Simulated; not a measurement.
## The 2H-WSSe bilayer (2H stacking) between two gates

Aim: screening and gap of the neutral 2H-WSSe bilayer (2H stacking) between oppositely charged gates.

Main program and level: unnamed code; plane-wave DFT, PBE-D3(BJ), built-in PAW, in the first sound run; inputs show where later runs differ.

## Step 1: The starting structure

The cell holds 6 atoms: 2 Se, 2 W and 2 S. Its edges and angles: a = 3.250 Å, b = 3.250 Å, c = 51.560 Å, α = 90.0°, β = 90.0°, γ = 120.0°. Regions: layer 1: 2H-WSSe, 3 atoms (1 Se, 1 W and 1 S); layer 2: 2H-WSSe, 3 atoms (1 Se, 1 W and 1 S). Vacuum lies along c.

## Step 2: Relaxation

The starting cell is a guess, so the in-plane lattice and the atoms are relaxed first, with the slab cut off from its images along the normal.

Contents of input.yaml:

```yaml
crystal:
  lattice:
    - [3.25, 0.0, 0.0]
    - [-1.625, 2.8145825623, 0.0]
    - [0.0, 0.0, 51.5596256159]
  atoms:
    - { symbol: Se, position: [0.3333333333, 0.6666666667, 0.400507175] }
    - { symbol: W, position: [0.0, 0.0, 0.4375656275] }
    - { symbol: S, position: [0.3333333333, 0.6666666667, 0.4704225936] }
    - { symbol: Se, position: [0.0, 0.0, 0.5295774064] }
    - { symbol: W, position: [0.3333333333, 0.6666666667, 0.5666358588] }
    - { symbol: S, position: [0.0, 0.0, 0.599492825] }
  periodic: [true, true, false]
kpoints:
  mp_grid: { grid: [12, 12, 1] }
hamiltonian:
  xc: pbe
  dispersion: d3bj
scf:
  occupations: { method: fermi_dirac, width: 0.05 }
  convergence: { dr2_threshold: 1.0e-09 }
relax:
  f_tol: 0.004
  max_steps: 90
  cell: {}
output:
  write_potential: true
  write_density: true
  volumetric_format: npy
```

Started as:

```console
$ dft run input.yaml --threads 4 --pin off --max-ram 8192MiB --backend cpu --events-out ev --progress --plain --runs-dir out
```

Numbers of over 12 decimals in the logs are rounded to 6 here.

Log:

```text
Warning: relax.cell: scf.convergence.dr2_threshold = 1e-9 eV is looser than the 1.46180155347e-10 eV advised for a relaxation that steers and ends on the stress (1e-10 eV for each atom of the cell: 6, times the square of relax.cell.stress_2d_tol = 0.05 N/m over 20.3 Å (the atoms' height at the walk's start and 5 Å past either face), 2.468e-2 GPa, over a crystal's default 0.05). What an SCF threshold leaves in a stress goes as its square root, and in the free energy as the threshold itself, and one threshold admits the most on a small cell: [figures from the program's tests cut] Set scf.convergence.dr2_threshold to 1.46180155347e-10 eV or tighter. [rest of the remark cut]
Engine: dft, aarch64-unknown-linux-gnu
Pseudopotentials: kind: paw
Pseudopotential: Se, paw, valence charge 16, recommended cutoff 420 eV (normal), Se.paw
Pseudopotential: W, paw, valence charge 14, recommended cutoff 420 eV (normal), W.paw
Pseudopotential: S, paw, valence charge 6, recommended cutoff 420 eV (normal), S.paw
Functional definition: PBE
  parameter kappa = 0.804
  parameter beta = 0.066725
  exchange = pbe_x(kappa = kappa, mu = beta*pi^2/3)
  correlation = pbe_c(beta = beta)
Crystal: 6 atoms, lattice volume = 471.636 Å³
Basis set: ecut = 420 eV, 9425 PW (Γ), exchange–correlation on 48×48×720 points (8 copies of the dense FFT grid, shifted against one another)
Bands: 44, of which v1, the nominal top of the filled ones, is band 36 counted from 1 (35 counted from 0)
Symmetry: 6 space group operations
Space group: P3m1 (ITA 156), of the structure as read, at distance tolerance 7.8e-5 Å
k-points: 19 of 144 (time reversal used)
Non-local potential: Se, projectors of the file, l = 0: 2, l = 1: 2, l = 2: 3, l = 3: 1
Non-local potential: W, projectors of the file, l = 0: 3, l = 1: 2, l = 2: 2, l = 3: 1
Non-local potential: S, projectors of the file, l = 0: 2, l = 1: 2, l = 2: 2
PAW form: soft (Blöchl's): semilocal exchange-correlation on the pseudo side does not see the compensation charge
PAW one-centre angular grid: Se, 590 points (default); XC on 64 Gauss nodes
PAW one-centre angular grid: W, 590 points (default); XC on 64 Gauss nodes
PAW one-centre angular grid: S, 110 points (default); XC on 64 Gauss nodes
Initial density: superposition of atomic densities (neutral atoms: chi_scale 0, normalization atom), corrected by the library's trained network
Initial wavefunctions: pseudopotential atomic-orbital guess
Functional: x = pbe(κ = 0.804, μ = 0.219515), c = pbe(β = 0.066725)
SCF iter   1: F=—  HF=-33517.205468 eV  |F-HF|=—  |Δ(HF+E_count)|=         —  Δρ=3.16e-3  dr2=2.25e-1  ethr=1.77e-3  ⟨swp⟩=14.3  Hψ=4898  notcnv=0
preconditioner: auto → Resta (q_TF=auto, 1.995 Å⁻¹)  ε∞=2.7  [insulator: Δε(μ)=0.790 eV  Ē_g=7.770 eV  σ=0.050 eV  W_gap=1.00  n_scr=32 (ndim 8)  ℏωp=10.3 eV  f_vac=0.729  D(μ)=0.00/eV (n_scr^D=0)  ε∞_Penn≈2.7  vacuum switching on, ρ_ref=4.4e-3 e/Å³]
SCF iter   2: F=—  HF=-33517.243098 eV  |F-HF|=—  |Δ(HF+E_count)|=   3.76e-2  Δρ=3.65e-3  dr2=6.99e-1  ethr=3.12e-4  ⟨swp⟩=4.1  Hψ=1658  notcnv=0  defer=44  recentre
SCF iter   3: F=—  HF=-33517.195402 eV  |F-HF|=—  |Δ(HF+E_count)|=   4.77e-2  Δρ=1.82e-3  dr2=2.94e-2  ethr=3.12e-4  ⟨swp⟩=3.5  Hψ=1492  notcnv=0  defer=38
SCF iter   4: F=—  HF=-33517.199383 eV  |F-HF|=—  |Δ(HF+E_count)|=   3.98e-3  Δρ=6.90e-4  dr2=9.62e-3  ethr=4.08e-5  ⟨swp⟩=3.1  Hψ=1525  notcnv=0  defer=29
SCF iter   5: F=—  HF=-33517.198885 eV  |F-HF|=—  |Δ(HF+E_count)|=   4.98e-4  Δρ=2.48e-4  dr2=1.38e-3  ethr=1.34e-5  ⟨swp⟩=2.7  Hψ=1140  notcnv=0  defer=29
SCF iter   6: F=—  HF=-33517.198866 eV  |F-HF|=—  |Δ(HF+E_count)|=   1.92e-5  Δρ=1.59e-4  dr2=1.82e-4  ethr=1.92e-6  ⟨swp⟩=2.9  Hψ=1234  notcnv=0  defer=29
SCF iter   7: F=—  HF=-33517.198882 eV  |F-HF|=—  |Δ(HF+E_count)|=   1.64e-5  Δρ=8.49e-5  dr2=1.01e-4  ethr=2.52e-7  ⟨swp⟩=2.9  Hψ=1648  notcnv=0  defer=29
SCF iter   8: F=—  HF=-33517.198879 eV  |F-HF|=—  |Δ(HF+E_count)|=   3.70e-6  Δρ=3.31e-5  dr2=9.74e-6  ethr=1.40e-7  ⟨swp⟩=2.6  Hψ=1124  notcnv=0  defer=29
SCF iter   9: F=—  HF=-33517.198857 eV  |F-HF|=—  |Δ(HF+E_count)|=   2.16e-5  Δρ=1.96e-5  dr2=6.45e-6  ethr=1.35e-8  ⟨swp⟩=3.5  Hψ=1620  notcnv=0  defer=29
SCF iter  10: F=—  HF=-33517.198730 eV  |F-HF|=—  |Δ(HF+E_count)|=   1.27e-4  Δρ=6.26e-6  dr2=8.66e-7  ethr=8.96e-9  ⟨swp⟩=2.6  Hψ=1222  notcnv=0  defer=29
SCF iter  11: F=—  HF=-33517.198730 eV  |F-HF|=—  |Δ(HF+E_count)|=   2.38e-8  Δρ=2.66e-6  dr2=4.06e-8  ethr=1.20e-9  ⟨swp⟩=3.0  Hψ=1278  notcnv=0  defer=29
SCF iter  12: F=—  HF=-33517.198730 eV  |F-HF|=—  |Δ(HF+E_count)|=   5.48e-8  Δρ=8.16e-7  dr2=5.99e-9  ethr=5.64e-11  ⟨swp⟩=3.4  Hψ=1854  notcnv=0  defer=29
SCF iter  13: F=—  HF=-33517.198730 eV  |F-HF|=—  |Δ(HF+E_count)|=   8.32e-9  Δρ=3.60e-7  dr2=3.85e-9  ethr=8.32e-12  ⟨swp⟩=3.1  Hψ=1796  notcnv=0  defer=29
SCF iter  14: F=-33517.198730 eV  HF=-33517.198730 eV  |F-HF|=1.11e-9  |Δ(HF+E_count)|=   1.86e-9  Δρ=1.15e-7  dr2=2.35e-10  ethr=1.39e-12  ⟨swp⟩=11.6  Hψ=7194  notcnv=0
SCF 1 converged in 14 iterations: F = -33517.198730 eV  dr2 = 2.35e-10
  Residual-converged pass: ⟨swp⟩=1.1  Hψ=913  notcnv=0  max |occ|·‖R‖ = 7.0e-9 eV (tolerance 1.0e-8 eV)  dr2=2.35e-10  dr2_onsite=1.15e-11  max |Δocc| = 6.8e-14
  greatest PAW one-centre occupation: 1.000 electrons in one spin orbital (limit 2), on the Se atom at site 3 (counted from 0), in its partial waves of l = 2
relax step   1: F+E_penalty+E_count = -33517.19872989 eV  Δ(F+E_penalty+E_count) = +0.000e0 eV  max|allowed force component| = 2.706e0 eV/Å  Δτ_max = 0.0000 Å  P = -13.350 N/m  Ω = 471.636 Å³  fix = [c, alpha, beta]  reactions: c +0.000 N/m  (14 SCF iters, accepted)
Crystal: 6 atoms, lattice volume = 464.995 Å³
Basis set: ecut = 420 eV, 9233 PW (Γ), exchange–correlation on 48×48×720 points (8 copies of the dense FFT grid, shifted against one another)
Initial density: handed on by an earlier stage of this run
Initial wavefunctions: those handed on with the density
iter 1 solved again at ethr=6.86e-4 eV; its pass at ethr=3.10e-3 eV (dr2=4.94e-1 eV) is discarded
SCF iter   1: F=—  HF=-33518.298364 eV  |F-HF|=—  |Δ(HF+E_count)|=         —  Δρ=7.49e-3  dr2=5.03e-1  ethr=6.86e-4  ⟨swp⟩=2.1  Hψ=5644  notcnv=0
preconditioner: auto → Resta (q_TF=auto, 1.999 Å⁻¹)  ε∞=2.5  [insulator: Δε(μ)=1.043 eV  Ē_g=8.451 eV  σ=0.050 eV  W_gap=1.00  n_scr=32 (ndim 8)  ℏωp=10.3 eV  f_vac=0.738  D(μ)=0.00/eV (n_scr^D=0)  ε∞_Penn≈2.5  vacuum switching on, ρ_ref=5.2e-3 e/Å³]
SCF iter   2: F=—  HF=-33518.254699 eV  |F-HF|=—  |Δ(HF+E_count)|=   4.37e-2  Δρ=4.65e-3  dr2=2.72e-1  ethr=6.86e-4  ⟨swp⟩=3.8  Hψ=1665  notcnv=0
[...]
SCF iter   6: F=—  HF=-33518.271431 eV  |F-HF|=—  |Δ(HF+E_count)|=   2.83e-4  Δρ=3.11e-4  dr2=1.26e-3  ethr=1.80e-6  ⟨swp⟩=3.2  Hψ=1775  notcnv=0  defer=20
SCF iter   7: F=—  HF=-33518.271254 eV  |F-HF|=—  |Δ(HF+E_count)|=   1.77e-4  Δρ=1.87e-4  dr2=5.90e-4  ethr=1.75e-6  ⟨swp⟩=3.1  Hψ=1229  notcnv=0  defer=20
SCF iter   8: F=—  HF=-33518.271171 eV  |F-HF|=—  |Δ(HF+E_count)|=   8.37e-5  Δρ=6.79e-5  dr2=2.98e-5  ethr=8.19e-7  ⟨swp⟩=2.9  Hψ=1274  notcnv=0  defer=20
SCF iter   9: F=—  HF=-33518.271100 eV  |F-HF|=—  |Δ(HF+E_count)|=   7.09e-5  Δρ=1.45e-5  dr2=2.13e-6  ethr=4.14e-8  ⟨swp⟩=3.8  Hψ=1874  notcnv=0  defer=20
SCF iter  10: F=—  HF=-33518.270971 eV  |F-HF|=—  |Δ(HF+E_count)|=   1.29e-4  Δρ=9.57e-6  dr2=1.30e-6  ethr=2.95e-9  ⟨swp⟩=3.6  Hψ=1671  notcnv=0  defer=28
SCF iter  11: F=—  HF=-33518.270970 eV  |F-HF|=—  |Δ(HF+E_count)|=   1.28e-7  Δρ=3.26e-6  dr2=9.73e-8  ethr=1.80e-9  ⟨swp⟩=2.7  Hψ=1218  notcnv=0  defer=28
SCF iter  12: F=—  HF=-33518.270971 eV  |F-HF|=—  |Δ(HF+E_count)|=   6.45e-8  Δρ=9.14e-7  dr2=1.01e-8  ethr=1.35e-10  ⟨swp⟩=3.5  Hψ=1630  notcnv=0  defer=30
SCF iter  13: F=—  HF=-33518.270971 eV  |F-HF|=—  |Δ(HF+E_count)|=   5.47e-9  Δρ=5.96e-7  dr2=5.64e-9  ethr=1.40e-11  ⟨swp⟩=3.3  Hψ=1502  notcnv=0  defer=30
SCF iter  14: F=-33518.270971 eV  HF=-33518.270971 eV  |F-HF|=1.24e-10  |Δ(HF+E_count)|=  5.75e-10  Δρ=2.48e-7  dr2=7.85e-10  ethr=1.39e-12  ⟨swp⟩=11.5  Hψ=7038  notcnv=0
SCF 3 converged in 14 iterations: F = -33518.270971 eV  dr2 = 7.85e-10
relax step   3: F+E_penalty+E_count = -33518.27097055 eV  Δ(F+E_penalty+E_count) = -5.832e-2 eV  max|allowed force component| = 7.104e-2 eV/Å  Δτ_max = 0.1942 Å  P = +0.040 N/m  Ω = 461.478 Å³  energy of the carried Pulay correction = +3.732e-4 eV  fix = [c, alpha, beta]  reactions: c +0.000 N/m  (14 SCF iters, accepted)
[...]
relax step   4: F+E_penalty+E_count = -33518.27053311 eV  Δ(F+E_penalty+E_count) = +4.374e-4 eV  max|allowed force component| = 4.020e-2 eV/Å  Δτ_max = 0.0758 Å  P = +0.024 N/m  Ω = 462.750 Å³  energy of the carried Pulay correction = +3.260e-4 eV  fix = [c, alpha, beta]  (14 SCF iters, rejected (line search))
[...]
relax step   5: F+E_penalty+E_count = -33518.27240513 eV  Δ(F+E_penalty+E_count) = -1.435e-3 eV  max|allowed force component| = 4.858e-3 eV/Å  Δτ_max = 0.0271 Å  P = +0.044 N/m  Ω = 462.293 Å³  energy of the carried Pulay correction = +3.429e-4 eV  fix = [c, alpha, beta]  reactions: c +0.000 N/m  (12 SCF iters, accepted)
[...]
relax step   6: F+E_penalty+E_count = -33518.27246290 eV  Δ(F+E_penalty+E_count) = -5.777e-5 eV  max|allowed force component| = 2.986e-3 eV/Å  Δτ_max = 0.0090 Å  P = -0.011 N/m  Ω = 462.469 Å³  energy of the carried Pulay correction = +3.364e-4 eV  fix = [c, alpha, beta]  reactions: c -0.000 N/m  (11 SCF iters, accepted)
Initial wavefunctions: pseudopotential atomic-orbital guess (no wavefunctions were taken with the density)
iter 1 solved again at ethr=1.74e-7 eV; its pass at ethr=3.10e-3 eV (dr2=1.25e-4 eV) is discarded
SCF iter   1: F=—  HF=-33518.272228 eV  |F-HF|=—  |Δ(HF+E_count)|=         —  Δρ=1.57e-5  dr2=1.63e-7  ethr=1.74e-7  ⟨swp⟩=7.1  Hψ=9670  notcnv=0
preconditioner: auto → Resta (q_TF=auto, 2.001 Å⁻¹)  ε∞=2.5  [insulator: Δε(μ)=1.009 eV  Ē_g=8.571 eV  σ=0.050 eV  W_gap=1.00  n_scr=32 (ndim 8)  ℏωp=10.4 eV  f_vac=0.744  D(μ)=0.00/eV (n_scr^D=0)  ε∞_Penn≈2.5  vacuum switching on, ρ_ref=5.3e-3 e/Å³]
SCF iter   2: F=—  HF=-33518.272076 eV  |F-HF|=—  |Δ(HF+E_count)|=   1.52e-4  Δρ=8.05e-6  dr2=4.49e-8  ethr=2.27e-10  ⟨swp⟩=4.6  Hψ=2382  notcnv=0
SCF iter   3: F=—  HF=-33518.272076 eV  |F-HF|=—  |Δ(HF+E_count)|=   3.04e-8  Δρ=1.72e-6  dr2=4.74e-8  ethr=6.23e-11  ⟨swp⟩=3.1  Hψ=1760  notcnv=0
SCF iter   4: F=—  HF=-33518.272076 eV  |F-HF|=—  |Δ(HF+E_count)|=   3.18e-9  Δρ=8.24e-7  dr2=1.03e-8  ethr=6.23e-11  ⟨swp⟩=3.1  Hψ=1270  notcnv=0
SCF iter   5: F=-33518.272076 eV  HF=-33518.272076 eV  |F-HF|=6.91e-10  |Δ(HF+E_count)|=  2.76e-10  Δρ=3.61e-7  dr2=6.75e-10  ethr=1.39e-12  ⟨swp⟩=16.5  Hψ=8083  notcnv=0
SCF 7 converged in 5 iterations: F = -33518.272076 eV  dr2 = 6.75e-10
relax step   7: F+E_penalty+E_count = -33518.27207598 eV  Δ(F+E_penalty+E_count) = +3.869e-4 eV  max|allowed force component| = 2.928e-3 eV/Å  Δτ_max = 0.0000 Å  P = -0.006 N/m  Ω = 462.469 Å³  fix = [c, alpha, beta]  reactions: c -0.000 N/m  stress off target by 6.11e-3 N/m on what of the cell is left free  SCF on the basis re-selected at this cell (its energy is not comparable with the rows above)  (5 SCF iters)
basis re-selected at this cell: Δ(F+E_penalty+E_count) = +3.869e-4 eV, ΔP = +0.005 N/m vs the last step (what re-selecting the basis moved, of the pressure what is left beyond the Pulay correction that the steps carried, after the strain that the cell walked since its last selection, with what the two solves' SCF thresholds leave and, on support functions, any second-order correction that the steps lacked; it is no m [...]
SCF converged after 5 iterations
Free energy (F): -33518.272076 eV
Harris-Foulkes:  -33518.272076 eV  (|F-HF|=6.91e-10)
Internal energy: -33518.272074 eV  (E = F + TS)
E sigma→0 (E₀):  -33518.272075 eV
Entropy (-TS):   -0.000002 eV (-0.000 meV/atom)
Fermi energy:    -4.513479 eV
--- Per-component energies (eV) ---
  E_band       = -2284.516253
  E_kinetic    = 1356.262425
  E_local      = -478204.583502  (includes V_loc(G=0)·N_el)
  E_nonlocal   = -1132.740684
  E_hartree    = 238185.701420
  E_xc         = -938.876848
  E_vxc        = -852.059170  (∫ρ·V_xc dr)
  E_paw        = -22148.535247  (= ΣΔE_a)
  E_vpaw       = 177.207223  (= ΣTr[D̂ρ^β])
  E_aug_tail   = -0.001324  (compensation charges beyond the density's cutoff)
  E_ewald      = 229366.824214
  E_disp       = -2.322528  (pairwise vdW)
  E_smearing   = -0.000002  (= −TS)
  E_closure    = 0.000000  (closes the sum)
  Σ components = -33518.272076   (vs F -33518.272076, Δ=0.00e0)
--- Forces (eV/Å), atoms counted from 1 ---
  atom   1  Se     0.00000000    -0.00000000     0.00256548
  atom   2  W      0.00000000     0.00000000    -0.00156302
  atom   3  S      0.00000000     0.00000000    -0.00260134
  atom   4  Se     0.00000000     0.00000000     0.00292786
  atom   5  W     -0.00000000    -0.00000000     0.00120641
  atom   6  S      0.00000000     0.00000000    -0.00253620
  max |Σ_I F_I| component: 8.14e-7 eV/Å
--- 2D stress c σ (N/m, compression-positive) ---
       -0.006115       0.000000       0.000000
        0.000000      -0.006115       0.000000
        0.000000       0.000000      -0.000000
  P = ½ c Tr σ = -0.0061 N/m
--- Band table (eV; the first three rows and the last of 19) ---
  k-point 0: bands = [... 32 lower, -6.2861, -6.2861, -5.6723, -4.9819, -2.7659, -2.7659, -2.5018, -2.5018, ... 4 higher]
  k-point 1: bands = [... 32 lower, -6.4417, -6.3671, -5.6727, -5.1110, -2.9278, -2.8202, -2.7260, -2.4740, ... 4 higher]
  k-point 2: bands = [... 32 lower, -6.7112, -6.5329, -5.9617, -5.4592, -3.4941, -2.9657, -2.9566, -2.5573, ... 4 higher]
  k-point 18: bands = [... 32 lower, -7.9715, -7.4424, -5.7348, -5.0858, -3.8981, -3.2473, -2.8236, -1.9404, ... 4 higher]
  the weakly bound empty levels are not read free of the cell's end (no_gap_told)
--- Relaxed structure (6 steps of the walk, 5 accepted, 1 SCFs on fresh bases) ---
  F+E_penalty+E_count = -33518.27207598 eV   max|allowed force component| = 2.928e-3 eV/Å   (the final SCF, on the basis selected at the relaxed cell)
  cell:  # Å, volume = 462.4692 Å³
    - [3.218261, 0.0, 0]
    - [-1.609130, 2.787095, 0]
    - [0, 0, 51.5596256159]
  atoms:
    - { symbol: Se, position: [0.333333, 0.666667, 0.407999] }
    - { symbol: W, position: [0, -2.775557561562891e-17, 0.441334] }
    - { symbol: S, position: [0.333333, 0.666667, 0.471235] }
    - { symbol: Se, position: [0, -2.775557561562891e-17, 0.529020] }
    - { symbol: W, position: [0.333333, 0.666667, 0.562340] }
    - { symbol: S, position: [0, -2.775557561562891e-17, 0.592274] }
```

It took 98 s on 4 threads of Arm Neoverse V1, shared host; peak memory 1 GiB; 6.4 min of CPU time.

Step by step:

```tsv
step	energy less that of the first step (eV)	largest force component (eV/Å)	volume (Å³)
1	0.0000	2.7061	471.64
2	-1.0139	0.9361	464.99
3	-1.0722	0.0710	461.48
4	-1.0718	0.0402	462.75
5	-1.0737	0.0049	462.29
6	-1.0737	0.0030	462.47
7*	-1.0733	0.0029	462.47
```

Relaxation steps marked * repeat the geometry before them on a plane-wave basis chosen anew for their cell, so energy and pressure can jump there. Relaxation step 4 was tried and not accepted.

The run keeps the 6 symmetry operations that it works with, so distortions that break them were not tested.

```tsv
cell as run	before	after	change
a (Å)	3.250	3.218	-1.0 %
b (Å)	3.250	3.218	-1.0 %
```

The atoms that moved most (Å, along periodic axes as changes of fractional coordinates times the final cell, across vacuum about the mean position):

```tsv
atom	dx	dy	dz	length
Se1	0.000	0.000	0.386	0.386
S6	0.000	0.000	-0.372	0.372
W5	0.000	0.000	-0.222	0.222
W2	0.000	0.000	0.194	0.194
S3	0.000	0.000	0.042	0.042
Se4	0.000	0.000	-0.029	0.029
```

The relaxed structure:

```cif
data_structure
_symmetry_space_group_name_H-M 'P 1'
_symmetry_Int_Tables_number 1
_cell_length_a 3.2183
_cell_length_b 3.2183
_cell_length_c 51.5596
_cell_angle_alpha 90.000
_cell_angle_beta 90.000
_cell_angle_gamma 120.000
_cell_volume 462.47
loop_
_atom_site_label
_atom_site_type_symbol
_atom_site_fract_x
_atom_site_fract_y
_atom_site_fract_z
_atom_site_occupancy
Se1 Se 0.33333 0.66667 0.40800 1
W2 W 0.00000 0.00000 0.44133 1
S3 S 0.33333 0.66667 0.47123 1
Se4 Se 0.00000 0.00000 0.52902 1
W5 W 0.33333 0.66667 0.56234 1
S6 S 0.00000 0.00000 0.59227 1
```

The lattice constant a goes from 3.250 to 3.218 Å.

(Part 1 of 3 ends here.)

[Logs are printed without paths, hosts, clocks, repeated set-up lines and the standing remarks that a program may print on its own settings, such as how far it seeks lower states.]

[Hosts, paths, dates, database ids (printed as entryN), source tags and the programs' standing remarks are cut or masked in the printed files.]

[Maps of the electrostatic potential energy from the program leave out the sawtooth potential of an applied field or a dipole correction, so their vacuum need not be flat; planar profiles and work functions include it.]
